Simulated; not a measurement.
# Stack of 1T-BiSeBr under Bi2Te2S quintuple layer, shifted by a third of the diagonal in a perpendicular field, part 2 of 4

Wanted: the out-of-plane response of the stack of 1T-BiSeBr under Bi2Te2S quintuple layer, shifted by a third of the diagonal. A positive field points along +c.

Plane-wave DFT, PBE-D3(BJ), built-in PAW (the session's first sound run).

So far. Step 2 (Relaxing the slab): The lattice constant a goes from 4.235 to 4.203 Å.

## Step 3: Single point, field 0, start network

A sawtooth potential applies the field, turning back in the middle of the vacuum. With the dipole correction the typed value is the field outside the slab. The induced dipole is small, so the SCF threshold is tight.

The cell differs from the one that the last finished run ended in (c 57.805 → 31.250 Å).

input.yaml

```yaml
crystal:
  lattice:
    - [4.2030590305, 0.0, 0.0]
    - [-2.1015295153, 3.639955894, 0.0]
    - [0.0, 0.0, 31.2495282255]
  atoms:
    - { symbol: Br, position: [0.6666666667, 0.3333333333, 0.2880043479] }
    - { symbol: Bi, position: [0.0, 0.0, 0.3482434641] }
    - { symbol: Se, position: [0.3333333333, 0.6666666667, 0.3975013319] }
    - { symbol: Te, position: [0.6666666667, 0.3333333333, 0.4846881877] }
    - { symbol: Bi, position: [0.0, 0.0, 0.5425542848] }
    - { symbol: S, position: [0.3333333333, 0.6666666667, 0.5983571106] }
    - { symbol: Bi, position: [0.6666666667, 0.3333333333, 0.6540934198] }
    - { symbol: Te, position: [0.0, 0.0, 0.7119956521] }
kpoints:
  mp_grid: { grid: [12, 12, 1] }
  band_path:
    path: [[0, 0, 0], [0.5, 0, 0], [0.33333333, 0.33333333, 0], [0, 0, 0]]
    npoints: 16
hamiltonian:
  xc: pbe
  dispersion: d3bj
scf:
  occupations: { method: fermi_dirac, width: 0.05 }
  convergence: { dr2_threshold: 1.0e-10 }
efield:
  axis: 3
  dipole_correction: true
  ramp_position: 0.97
  ramp_width: 0.06
  amplitude: 0
output:
  dos: { projected: true, e_range: [-6, 5] }
  bader: true
  write_potential: true
  write_density: true
  volumetric_format: npy
  elf: true
```

On the command line:

```sh
$ dft run input.yaml --threads 8 --pin off --max-ram 12288MiB --backend cpu --events-out ev --progress --plain --runs-dir out
```

Numbers of over 12 decimals in the logs are rounded to 6 here.

The program printed:

```text
[...]
Crystal: 8 atoms, lattice volume = 478.085 Å³
Basis set: ecut = 420 eV, 9231 PW (Γ)
Bands: 64, of which v1, the nominal top of the filled ones, is band 53 counted from 1 (52 counted from 0)
Symmetry: 6 space group operations
[...]
k-points: 19 of 144 (time reversal used)
[...]
SCF iter   1: F=—  HF=-60309.758746 eV  |F-HF|=—  |Δ(HF+E_count)|=         —  Δρ=1.27e-3  dr2=7.90e-2  ethr=1.77e-3  p=0.066 e·Å  D=2.49e-2 V/Å  ΔV_dip=-0.78 eV  dr2_dipole=9.45e-3  V_vac-E_F(+/−)=4.62/5.40 eV  ⟨swp⟩=10.9  Hψ=5918  notcnv=0  defer=3
efield: sawtooth ramp at fractional position 0.9700 (set: `efield.ramp_position`, or a place that a band, a saddle search or an elastic batch's reference lends), width 0.0600; the density the first Hamiltonian is built on has a dipole p = 0.066 e·Å; the dipole correction subtracts the counter field D = 2.49e-2 V/Å, which shifts the + side's vacuum level by -0.78 eV against the − side's; the planar-averaged density in the ramp window peaks in size at 9.6e-6 e/Å³
[...]
SCF iter   2: F=—  HF=-60309.776652 eV  |F-HF|=—  |Δ(HF+E_count)|=   1.79e-2  Δρ=1.75e-3  dr2=2.79e-1  ethr=7.45e-5  p=0.020 e·Å  D=7.45e-3 V/Å  ΔV_dip=-0.23 eV  dr2_dipole=5.81e-2  V_vac-E_F(+/−)=5.14/5.37 eV  ⟨swp⟩=3.4  Hψ=2158  notcnv=0  defer=36
[...]
SCF iter  14: F=-60309.757351 eV  HF=-60309.757351 eV  |F-HF|=2.91e-11  |Δ(HF+E_count)|=  5.82e-11  Δρ=4.39e-8  dr2=8.16e-11  ethr=1.00e-12  p=0.037 e·Å  D=1.40e-2 V/Å  ΔV_dip=-0.44 eV  dr2_dipole=5.64e-12  V_vac-E_F(+/−)=4.89/5.33 eV  ⟨swp⟩=10.8  Hψ=3455  notcnv=0
SCF 1 converged in 14 iterations: F = -60309.757351 eV  dr2 = 8.16e-11
[...]
NSCF: frozen V_eff on 49 k-points
efield: sawtooth ramp at fractional position 0.9700 (kept from the solve that this one continues, or follows in the run), width 0.0600; the density the first Hamiltonian is built on has a dipole p = 0.037 e·Å; the dipole correction subtracts the counter field D = 1.40e-2 V/Å, which shifts the + side's vacuum level by -0.44 eV against the − side's; the planar-averaged density in the ramp window peaks in size at 6.9e-6 e/Å³
[...]
SCF converged after 14 iterations
Free energy (F): -60309.757351 eV
[...]
Internal energy: -60309.757323 eV  (E = F + TS)
E sigma→0 (E₀):  -60309.757337 eV
Entropy (-TS):   -0.000028 eV (-0.004 meV/atom)
Fermi energy:    1.825927 eV
Dipole field:    D = 0.014002 V/Å  (p = 0.036995 e·Å, saw-weighted, corrected)
Work function:   Φ+ = 4.8894 eV   Φ− = 5.3269 eV
Levels:          The Fermi level and band energies are counted from a zero that moves with the ramp; work functions are not
[...]
--- Band table (eV; the first three rows and the last of 19) ---
  k-point 0: bands = [... 49 lower, 0.8163, 1.0885, 1.0885, 1.4345, 2.1286, 2.5818, 3.1414, 3.1414, ... 7 higher]
  k-point 1: bands = [... 49 lower, 0.7326, 1.0361, 1.1484, 1.4113, 2.4164, 2.8369, 3.2388, 3.2597, ... 7 higher]
  k-point 2: bands = [... 49 lower, 0.5487, 0.9397, 0.9500, 1.2112, 2.7745, 3.0985, 3.5194, 3.5654, ... 7 higher]
  k-point 18: bands = [... 49 lower, 0.0887, 0.0917, 0.8123, 0.8940, 3.2425, 3.9019, 4.3444, 4.3609, ... 7 higher]
--- Bader charges: 8 sites ---
  site symbol  charge [e]  shift [e]
     0     Br     -0.5219     0.0000
     1     Bi      1.1454     0.0000
     2     Se     -0.6481     0.0000
     3     Te     -0.3785     0.0000
     4     Bi      0.8817     0.0000
     5      S     -0.9587     0.0000
     6     Bi      0.8987     0.0000
     7     Te     -0.4187     0.0000
  estimated error of the sums over rays = 3.9e-4 e
```

Run time: 23 s. Hardware: 8 threads of AMD EPYC 7B13 (Zen 3), shared host; peak memory 2.2 GiB; 2.9 min of CPU time.

This step gave:

```
dipole along the normal            : 0.03699 e·Å
gap along the path                 : 0.6611 eV
smallest direct gap along the path : 0.6941 eV
step between the vacuum levels     : -0.4376 eV
ionisation energy, upper face      : 5.248 eV
electron affinity, upper face      : 4.587 eV
ionisation energy, lower face      : 5.685 eV
gap, the smaller of path and mesh  : 0.6611 eV
```

Running mean over a fixed 2.7 Å (it still follows the layers) of the planar mean; the ramp of the sawtooth is left out. The electron's electrostatic potential energy less the Fermi level by z:

z (Å), electron's electrostatic potential energy less the Fermi level (eV) and a bar from the least value:
```
        4       5.33 ##############################
        5       5.33 ##############################
        6       5.30 ##############################
        7       4.73 #############################
        8       1.03 ###################
        9      -1.95 ############
       10      -6.61 
       11      -6.26 #
       12      -4.86 ####
       13      -0.28 ################
       14       0.97 ###################
       15      -0.40 ################
       16      -4.68 #####
       17      -5.91 ##
       18      -5.19 ####
       19      -3.87 #######
       20      -5.92 ##
       21      -5.39 ###
       22      -2.07 ###########
       23       1.62 #####################
       24       3.40 #########################
       25       4.76 #############################
       26       4.88 #############################
       27       4.89 #############################
       28       4.89 #############################
```

The density of states has structure finer than the step of the table below, so its rows give means over 0.25 eV, whole bins alone (the curve runs from -6 to 2.3 eV). Peaks (eV: height): -3.490: 19.1, -2.690: 12.6, -2.280: 13.8, -1.780: 13.4, -1.530: 14.6, 1.550: 18.7, 1.990: 15.1.

Density of states against energy, zero at the Fermi level of the run, which the smearing sets inside the gap; means over each step:

energy (eV), density of states (states/eV a cell) and a bar:
```
    -5.50        0.0 
    -5.25        1.5 #####
    -5.00        3.8 ############
    -4.75        3.7 ############
    -4.50        4.4 ##############
    -4.25        4.4 ##############
    -4.00        6.4 #####################
    -3.75        7.5 #########################
    -3.50        8.9 ##############################
    -3.25        6.2 #####################
    -3.00        6.7 ######################
    -2.75        7.8 ##########################
    -2.50        8.6 ############################
    -2.25        9.0 ##############################
    -2.00        6.3 #####################
    -1.75        6.6 ######################
    -1.50        7.1 #######################
    -1.25        8.4 ############################
    -1.00        4.7 ################
    -0.75        6.5 #####################
    -0.50        2.2 #######
    -0.25        0.0 
     0.00        0.0 
     0.25        0.0 
     0.50        0.2 #
     0.75        0.4 #
     1.00        1.8 ######
     1.25        3.7 ############
     1.50        7.7 #########################
     1.75        4.9 ################
     2.00        9.1 ##############################
```

Projected DOS per atom over height of the atomic layer and energy from the Fermi level. Layers: Br Bi Se Te Bi S Bi Te from below.

Ten even steps from '0' (0.00 states/eV) to '9' (2.57 states/eV), each cell a mean:
```
18335053
15124042
14113032
02000000
00000000
00000000
00000000
00020202
00161515
11371516
31541315
40632124
90832324
70332323
61232422
63333533
63322421
33211210
22211210
12211110
00000000
00000000
```
Columns: height of the atomic layer (Å) from 9 to 22.2 (not evenly spaced); rows upwards: energy from the Fermi level (eV) from -5.96 to 2.23.

Electronic bands along the path, in eV, zero at the Fermi level of the run, which the smearing sets inside the gap:

```
  point  band 50  band 51  band 52  band 53  band 54  band 55  band 56  band 57
      Γ    -1.01    -0.74    -0.74    -0.39     0.30     0.76     1.32     1.32
halfway    -1.57    -1.28    -1.00    -0.56     0.93     1.43     1.91     2.24
      M    -1.96    -1.52    -1.22    -1.04     1.12     1.57     1.94     1.98
halfway    -1.82    -1.52    -1.25    -0.83     1.59     1.73     2.21     2.26
      K    -1.74    -1.73    -1.01    -0.93     1.42     2.08     2.52     2.53
halfway    -1.39    -1.28    -0.88    -0.75     1.51     1.64     1.86     1.99
      Γ    -1.01    -0.74    -0.74    -0.39     0.30     0.76     1.32     1.32
```

ELF in the ca plane at fractional y = 0.333, with atoms of Br and Te and Bi within 0.2 Å of it. It is the smooth field of the valence electrons, not physical close to the nuclei.

Ten even steps from '0' (0.00) to '9' (0.84), each cell a mean:
```
52112234310267777753211222234444455554210000
95200111001676545664200011345444333221000000
97300000003874102565200002453124421100000000
98410000004873001465200002452213421000000000
97300000003875113564200002453124421100000000
85111111101576555664110111345554333321000000
42122344421257777643211233223443456654310000
12333467752014555433322466421223577777531000
13334578873000112233333577631124677788642100
13334578873001122233333577631124677788642000
22233467641024665433322355422234577776531000
```
Columns run along c (16.0 Å, from fractional 0.31 to 0.83 of the cell), rows up along a (4.2 Å). Atoms in or near the plane, at fractional coordinates: Te at (0.48, 0.67), Bi at (0.65, 0.67).

Valence density in the ca plane at fractional y = 0.333, with atoms of Br and Te and Bi within 0.2 Å of it. It is the smooth field of the valence electrons, not physical close to the nuclei.

Values in units of 1e0 e/Å³, 6 rows by 16 columns, each cell a mean:
```
0.0 0.0 0.3 0.6 0.2 0.1 0.1 0.1 0.2 0.9 0.3 0.1 0.1 0.1 0.9 0.6
0.0 0.0 0.7 0.8 0.4 0.0 0.0 0.0 0.8 9.1 1.0 0.1 0.0 0.3 4.6 2.7
0.0 0.0 0.6 0.9 0.4 0.0 0.0 0.0 0.7 6.2 0.8 0.1 0.0 0.2 3.6 2.1
0.0 0.0 0.2 0.4 0.2 0.1 0.1 0.1 0.2 0.4 0.2 0.1 0.1 0.1 0.4 0.3
0.0 0.0 0.0 0.1 0.1 0.3 0.3 0.1 0.0 0.1 0.2 0.2 0.2 0.2 0.1 0.1
0.0 0.0 0.0 0.1 0.1 0.2 0.3 0.1 0.1 0.1 0.2 0.2 0.2 0.2 0.1 0.2
```
Columns run along c (16.0 Å, from fractional 0.19 to 0.70 of the cell), rows up along a (4.2 Å). Atoms in or near the plane, at fractional coordinates: Br at (0.29, 0.67), Te at (0.48, 0.67), Bi at (0.65, 0.67).

Electrostatic potential energy in the ca plane at fractional y = 0.333, with atoms of Br and Te and Bi within 0.2 Å of it. With pseudopotentials it is smooth inside the atoms' cores, unlike the true potential.

Ten even steps from '0' (-65 eV) to '9' (7 eV), each cell a mean:
```
99999999989999999999999988889999999999987889
99999997546899999999999877767999999999752368
99999983001799999999999779986899999998500027
99999972000699999999999789996899999998400016
99999984002799999999999779986899999998610027
99999998657999999999999876768999999999854468
99999999999999999999999998889999999999988889
99999999999998889999999999999988999999999999
99999999999988888999999999999888899999999999
99999999999988888999999999999888899999999999
99999999999998889999999999999988999999999999
```
Columns run along c (16.0 Å, from fractional 0.19 to 0.70 of the cell; values clipped at the 3rd and 97th percentile), rows up along a (4.2 Å). Atoms in or near the plane, at fractional coordinates: Br at (0.29, 0.67), Te at (0.48, 0.67), Bi at (0.65, 0.67).

The gap is 0.66 eV, with the valence edge 5.25 eV and the conduction edge 4.59 eV under the upper vacuum level. Spin-orbit coupling, left out in this run, matters for the bands of elements this heavy.

## Step 4: Single point, field 0.1 V/Å

input.yaml: that of step 3 with these lines changed.

```diff
@@ -28,8 +28,6 @@
   dipole_correction: true
-  ramp_position: 0.97
-  ramp_width: 0.06
-  amplitude: 0
+  ramp_position: 0.9706
+  ramp_width: 0.0646
+  amplitude: 0.1
 output:
-  dos: { projected: true, e_range: [-6, 5] }
-  bader: true
   write_potential: true
@@ -37,2 +35 @@
   volumetric_format: npy
-  elf: true
```

The program printed:

```text
[...]
Crystal: 8 atoms, lattice volume = 478.085 Å³
Basis set: ecut = 420 eV, 9231 PW (Γ)
Bands: 64, of which v1, the nominal top of the filled ones, is band 53 counted from 1 (52 counted from 0)
Symmetry: 6 space group operations
[...]
k-points: 19 of 144 (time reversal used)
[...]
k-point 0: bands = [... 49 lower, 0.8438, 1.1219, 1.1219, 1.4421, 2.1144, 2.6026, 3.1606, 3.1606, ... 7 higher]
  k-point 1: bands = [... 49 lower, 0.7606, 1.0688, 1.1611, 1.4333, 2.3957, 2.8627, 3.2564, 3.2776, ... 7 higher]
  k-point 2: bands = [... 49 lower, 0.5577, 0.9711, 0.9753, 1.2325, 2.7635, 3.1179, 3.5349, 3.5557, ... 7 higher]
  k-point 18: bands = [... 49 lower, 0.0755, 0.1069, 0.8414, 0.9176, 3.2671, 3.8947, 4.3563, 4.3637, ... 7 higher]
[key lines of the parts left out:]
SCF converged after 18 iterations
Free energy (F): -60309.767258 eV
Fermi energy:    1.829338 eV
Dipole field:    D = 0.060988 V/Å  (p = 0.161135 e·Å, saw-weighted, corrected)
```

It took 19 s on 8 threads; peak memory 2.1 GiB.

The dipole is 0.161 e·Å, 0.124 e·Å from its value without field, and the gap 0.635 eV.

## Step 5: Atoms held, field -0.1 V/Å

input.yaml: that of step 4 with these lines changed.

```diff
@@ -30,3 +30,3 @@
   ramp_width: 0.0646
-  amplitude: 0.1
+  amplitude: -0.1
 output:
```

The program printed:

```text
[...]
Crystal: 8 atoms, lattice volume = 478.085 Å³
Basis set: ecut = 420 eV, 9231 PW (Γ)
Bands: 64, of which v1, the nominal top of the filled ones, is band 53 counted from 1 (52 counted from 0)
Symmetry: 6 space group operations
[...]
k-points: 19 of 144 (time reversal used)
[...]
k-point 0: bands = [... 49 lower, 0.7898, 1.0575, 1.0575, 1.4286, 2.1438, 2.5645, 3.1211, 3.1211, ... 7 higher]
  k-point 1: bands = [... 49 lower, 0.7058, 1.0056, 1.1366, 1.3926, 2.4383, 2.8132, 3.2200, 3.2406, ... 7 higher]
  k-point 2: bands = [... 49 lower, 0.5416, 0.9103, 0.9266, 1.1931, 2.7841, 3.0840, 3.5023, 3.5746, ... 7 higher]
  k-point 18: bands = [... 49 lower, 0.0737, 0.1092, 0.7852, 0.8733, 3.2190, 3.9095, 4.3248, 4.3670, ... 7 higher]
[key lines of the parts left out:]
SCF converged after 16 iterations
Free energy (F): -60309.759860 eV
Fermi energy:    1.824840 eV
Dipole field:    D = -0.032992 V/Å  (p = -0.087166 e·Å, saw-weighted, corrected)
```

It took 18 s on 8 threads; peak memory 2.1 GiB.

The dipole is -0.0872 e·Å, -0.124 e·Å from its value without field, and the gap 0.685 eV.

## Step 6: Single point, field 0.2 V/Å

input.yaml: that of step 5 with these lines changed.

```diff
@@ -30,3 +30,3 @@
   ramp_width: 0.0646
-  amplitude: -0.1
+  amplitude: 0.2
 output:
```

The program printed:

```text
[...]
Crystal: 8 atoms, lattice volume = 478.085 Å³
Basis set: ecut = 420 eV, 9231 PW (Γ)
Bands: 64, of which v1, the nominal top of the filled ones, is band 53 counted from 1 (52 counted from 0)
Symmetry: 6 space group operations
[...]
k-points: 19 of 144 (time reversal used)
[...]
k-point 0: bands = [... 49 lower, 0.8686, 1.1537, 1.1537, 1.4478, 2.0978, 2.6226, 3.1743, 3.1743, ... 7 higher]
  k-point 1: bands = [... 49 lower, 0.7859, 1.0999, 1.1710, 1.4545, 2.3728, 2.8863, 3.2682, 3.2895, ... 7 higher]
  k-point 2: bands = [... 49 lower, 0.5650, 0.9986, 1.0008, 1.2531, 2.7483, 3.1374, 3.5421, 3.5443, ... 7 higher]
  k-point 18: bands = [... 49 lower, 0.0573, 0.1242, 0.8686, 0.9401, 3.2887, 3.8844, 4.3497, 4.3785, ... 7 higher]
[key lines of the parts left out:]
SCF converged after 17 iterations
Free energy (F): -60309.789579 eV
Fermi energy:    1.831399 eV
Dipole field:    D = 0.107980 V/Å  (p = 0.285290 e·Å, saw-weighted, corrected)
```

The job ended after 18 s (8 threads; peak memory 2.1 GiB; 2.3 min of CPU time).

The dipole is 0.285 e·Å, 0.248 e·Å from its value without field, and the gap 0.607 eV.

## Step 7: Single point, field -0.2 V/Å

input.yaml: that of step 6 with these lines changed.

```diff
@@ -30,3 +30,3 @@
   ramp_width: 0.0646
-  amplitude: 0.2
+  amplitude: -0.2
 output:
```

The program printed:

```text
[...]
Crystal: 8 atoms, lattice volume = 478.085 Å³
Basis set: ecut = 420 eV, 9231 PW (Γ)
Bands: 64, of which v1, the nominal top of the filled ones, is band 53 counted from 1 (52 counted from 0)
Symmetry: 6 space group operations
[...]
k-points: 19 of 144 (time reversal used)
[...]
k-point 0: bands = [... 49 lower, 0.7605, 1.0249, 1.0249, 1.4206, 2.1556, 2.5473, 3.0968, 3.0968, ... 7 higher]
  k-point 1: bands = [... 49 lower, 0.6763, 0.9735, 1.1217, 1.3737, 2.4573, 2.7882, 3.1968, 3.2170, ... 7 higher]
  k-point 2: bands = [... 49 lower, 0.5324, 0.8792, 0.9016, 1.1744, 2.7876, 3.0713, 3.4804, 3.5787, ... 7 higher]
  k-point 18: bands = [... 49 lower, 0.0580, 0.1240, 0.7563, 0.8519, 3.1926, 3.9137, 4.3012, 4.3707, ... 7 higher]
[key lines of the parts left out:]
SCF converged after 17 iterations
Free energy (F): -60309.774788 eV
Fermi energy:    1.822034 eV
Dipole field:    D = -0.080004 V/Å  (p = -0.211376 e·Å, saw-weighted, corrected)
```

The job ended after 19 s (8 threads; peak memory 2 GiB).

The dipole is -0.211 e·Å, -0.248 e·Å from its value without field, and the gap 0.707 eV.

## Step 8: Atoms held, field 0.35 V/Å

input.yaml: that of step 7 with these lines changed.

```diff
@@ -28,6 +28,8 @@
   dipole_correction: true
-  ramp_position: 0.9706
-  ramp_width: 0.0646
-  amplitude: -0.2
+  ramp_position: 0.9518
+  ramp_width: 0.1021
+  amplitude: 0.35
 output:
+  dos: { projected: true, e_range: [-6, 5] }
+  bader: true
   write_potential: true
@@ -35 +37,2 @@
   volumetric_format: npy
+  elf: true
```

The program printed:

```text
[...]
Crystal: 8 atoms, lattice volume = 478.085 Å³
Basis set: ecut = 420 eV, 9231 PW (Γ)
Bands: 64, of which v1, the nominal top of the filled ones, is band 53 counted from 1 (52 counted from 0)
Symmetry: 6 space group operations
[...]
k-points: 19 of 144 (time reversal used)
[...]
--- Bader charges: 8 sites ---
  site symbol  charge [e]  shift [e]
     0     Br     -0.5418     0.0000
     1     Bi      1.1356     0.0000
     2     Se     -0.6360     0.0000
     3     Te     -0.3915     0.0000
     4     Bi      0.8887     0.0000
     5      S     -0.9582     0.0000
     6     Bi      0.8909     0.0000
     7     Te     -0.3878     0.0000
  estimated error of the sums over rays = 3.7e-4 e
[key lines of the parts left out:]
SCF converged after 17 iterations
Free energy (F): -60309.846344 eV
Fermi energy:    1.834743 eV
Dipole field:    D = 0.178495 V/Å  (p = 0.471596 e·Å, saw-weighted, corrected)
```

It took 25 s on 8 threads; peak memory 2.3 GiB; 3.1 min of CPU time.

The dipole is 0.472 e·Å, 0.435 e·Å from its value without field, and the gap 0.555 eV.

(Continued in part 3 of 4.)

[Logs are printed without paths, hosts, clocks, repeated set-up lines and the standing remarks that a program may print on its own settings, such as how far it seeks lower states.]

[Hosts, paths, dates, database ids (printed as entryN), source tags and the programs' standing remarks are cut or masked in the printed files.]

[Maps of the electrostatic potential energy from the program leave out the sawtooth potential of an applied field or a dipole correction, so their vacuum need not be flat; planar profiles and work functions include it.]

[The density of states shown here was stored with 400 of the rows of the run's finer table, so its peaks can read low, often by over a quarter, or be missed, and its means over a window can be off by a tenth or more.]
